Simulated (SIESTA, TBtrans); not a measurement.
# Transport through 5 atomic layers of AlAs(001), As-terminated, between Au(100) leads (relaxed at zero bias, lead layers held), part 4 of 4

Aim: how much does the transmission of 5 atomic layers of AlAs(001), As-terminated, between Au(100) leads (relaxed at zero bias, lead layers held) hang on the level of theory, and what does each level cost? The current runs along the third cell vector; the first and last atoms are layers of the leads.

SIESTA 5.4.2 and TBtrans 5.4.2; PBE, numerical atomic orbitals (DZP), PseudoDojo norm-conserving files converted to PSML; other levels are named step by step (the session's first sound run).

So far, conductance (G₀): step 5 (T(E) at 0 V, case PBE, DZP, periodic) 0.312. Also open channels of the lead: step 5 1.92.

### Step 7. T(E) at 0 V, case basis SZP

This step: PBE, numerical atomic orbitals (SZP), PseudoDojo norm-conserving files converted to PSML; Hamiltonian of the periodic cell between leads' self-energies (TBtrans 5.4.2).

Contents of TBT.fdf:

```
TS.Voltage 0 eV
TBT.HS DEV.TSHS
%block TBT.k
  12 0 0 0.0
  0 12 0 0.0
  0 0 1 0.0
%endblock TBT.k
%block TBT.Contour.line
  from -1.02 eV to 1.02 eV
  delta 0.04 eV
  method mid-rule
%endblock TBT.Contour.line
TBT.T.Bulk true
TBT.DOS.Gf true
TBT.T.Eig 0
TBT.Elecs.Eta 0.0001 eV
%include DEV.fdf
```

On the command line:

```bash
$ OMP_NUM_THREADS=1 mpirun -n 4 tbtrans TBT.fdf > szp.tbt0.out
```

Log:

```text
[set-up: chosen lines alone; mixer, timer, moment and ruler lines and repeats of a warning are left out throughout]
                           *  WELCOME TO TBtrans  *
reinit: Reading from file TBT.fdf
reinit: System Label: DEV
tbt: Number of transport k-points = 74
tbt: Electronic temperature (reference)             =  300.0000 K
tbt: No applied bias
tbt:           >> Electrodes <<
tbt: >> Left
tbt:   Chemical shift                               =    0.000000 eV
tbt:   Electronic temperature                       =  300.000000 K
[...]
tbt:   Electronic temperature                       =  300.000000 K
tbt:   Electrode self-energy imaginary Eta          =  0.1000E-03 eV
ts:              >> TBtrans contour <<
 Left principal cell is perfect!
 Right principal cell is perfect!
Region (15): [A]-device
  [ 9 -- 23 ]
  [ 1 -- 8 ]
  [ 9 -- 14 ]
  [ 24 -- 31 ]
  [ 18 -- 23 ]
Region (3): [TRI] device region
tbt: [memory] sum of electrode and sparse: 5.907 MB
tbt: Estimated file size of DEV.TBT.nc: 5.781 MB
[...]
Currents (ensure entire Fermi function window):
Left -> Right, V [V] / I [A]:  0.00000     V /  0.00000     A
Left -> Right, V [V] / P [W]:  0.00000     V /  0.00000     W
```

Elapsed: 75 s, on 4 MPI ranks of Intel Xeon Platinum 8252C at 3.80GHz (Skylake/Cascade Lake), shared host; peak memory 0.21 GiB.

This step gave:

```
transmission at the Fermi level : 0.2623
open channels of the lead       : 1.868
conductance                     : 0.2765 G₀
conductance per area            : 1.23e14 S/m²
```

One spin. Table of transmission by energy, zero at the Fermi level:

```
energy (eV)  transmission
     -1.000         0.323
     -0.920         0.349
     -0.880         0.396
     -0.800         0.362
     -0.720         0.324
     -0.640         0.274
     -0.600         0.248
     -0.520         0.238
     -0.440         0.263
     -0.360         0.299
     -0.320         0.311
     -0.240         0.327
     -0.160         0.319
     -0.120         0.328
     -0.040         0.281
      0.000         0.262
      0.040         0.275
      0.080         0.286
      0.120         0.267
      0.160         0.275
      0.240         0.347
      0.320         0.306
      0.360         0.299
      0.440         0.278
      0.520         0.269
      0.600         0.270
      0.640         0.273
      0.720         0.284
      0.800         0.300
      0.880         0.324
      0.920         0.337
      1.000         0.361
```

The conductance is 0.276 G0, 11 % under that of the case PBE, DZP, periodic. Per area that is a resistance of 0.00812 Ω µm², or 6.93 fΩ m² once the contact resistance of the lead's 1.885 channels (thermal mean) is taken off.

### Step 8. Levels compared

This step: transmission of one junction over levels of basis, functional and code, with cost (SIESTA post-processed).

The levels are set side by side. They share one geometry, unless a row names other leads, so they differ by the settings that each row names.

Times from shared hosts. Ladder, by row:

```
             level  program  T at E_F, sum over listed spins  conductance (G0)  r.m.s. of T(E) from the first row  core-minutes, all zero-bias steps
PBE, DZP, periodic  TBtrans                           0.3014            0.3118                                  0                              29.48
         basis SZP  TBtrans                           0.2623            0.2765                            0.03815                              11.03
```

1e-10 stands for smaller values and for energies where a level's lead has no channel. Transmission against energy, zero at the Fermi level:

```
energy (eV)  PBE, DZP, periodic  basis SZP
     -1.000               0.333      0.323
     -0.960               0.341      0.334
     -0.880               0.362      0.396
     -0.840               0.403      0.376
     -0.800               0.394      0.362
     -0.720               0.353      0.324
     -0.680               0.335      0.302
     -0.640               0.315      0.274
     -0.560               0.266      0.235
     -0.520               0.255      0.238
     -0.440               0.272      0.263
     -0.400               0.294      0.285
     -0.360               0.309      0.299
     -0.280               0.331      0.322
     -0.240               0.338      0.327
     -0.200               0.342      0.326
     -0.120               0.339      0.328
     -0.080               0.355      0.313
     -0.040               0.327      0.281
      0.000               0.301      0.262
      0.040               0.294      0.275
      0.080               0.319      0.286
      0.120               0.309      0.267
      0.200               0.340      0.308
      0.240               0.384      0.347
      0.280               0.394      0.335
      0.360               0.338      0.299
      0.400               0.328      0.280
      0.440               0.319      0.278
      0.520               0.310      0.269
      0.560               0.311      0.268
      0.640               0.318      0.273
      0.680               0.323      0.278
      0.720               0.332      0.284
      0.800               0.360      0.300
      0.840               0.376      0.311
      0.880               0.389      0.324
      0.960               0.409      0.350
      1.000               0.413      0.361
```

### Step 9. What came out

```yaml
conductance_pbe_dzp_periodic: 0.312 G₀
conductance_basis_szp: 0.276 G₀
largest_force_component_left_on_a_free_atom_in_the_relaxation_shown_at_its_settings: 0.0938 eV/Å
```

**Reading.** The conductance is 0.312 G0 by PBE, DZP, periodic and spans 0.276 (basis SZP) to 0.312 G0 (PBE, DZP, periodic) over the 2 levels of the ladder counted here; side tests aren't counted. So the choice hardly matters here. In the case PBE, DZP, periodic the junction passes 16 % of what the lead's channels allow. Among rungs that give a conductance the cost spans 11 to 29 core-minutes on shared hosts, where costs within about 30 % count as alike and the number of cycles enters too; no other level comes within 10 % of the conductance by PBE, DZP, periodic. In the case PBE, DZP, periodic T(E) doesn't run one way near the Fermi level; it lies from 0.29 to 0.35 within 0.08 eV. The transverse mesh and the energy step were not refined, so the conductance is not shown to be converged. The barrier is strained to the lead's lattice, with one termination and registry; semilocal functionals give it too small a gap. Spin-orbit coupling is left out. Of the session's 8 records, 1 is not shown: repeated electrode runs and relaxations, cycles of the same form as earlier ones, some side tests of settings, or summaries that rest on unsound runs.

[Logs are printed without paths, hosts, clocks, repeated set-up lines and the standing remarks that a program may print on its own settings, such as how far it seeks lower states.]

[Hosts, paths, dates, database ids (printed as entryN), source tags and the programs' standing remarks are cut or masked in the printed files.]

[The hand estimate by Mott's formula is printed only where it lies within 25 % of the full integral.]
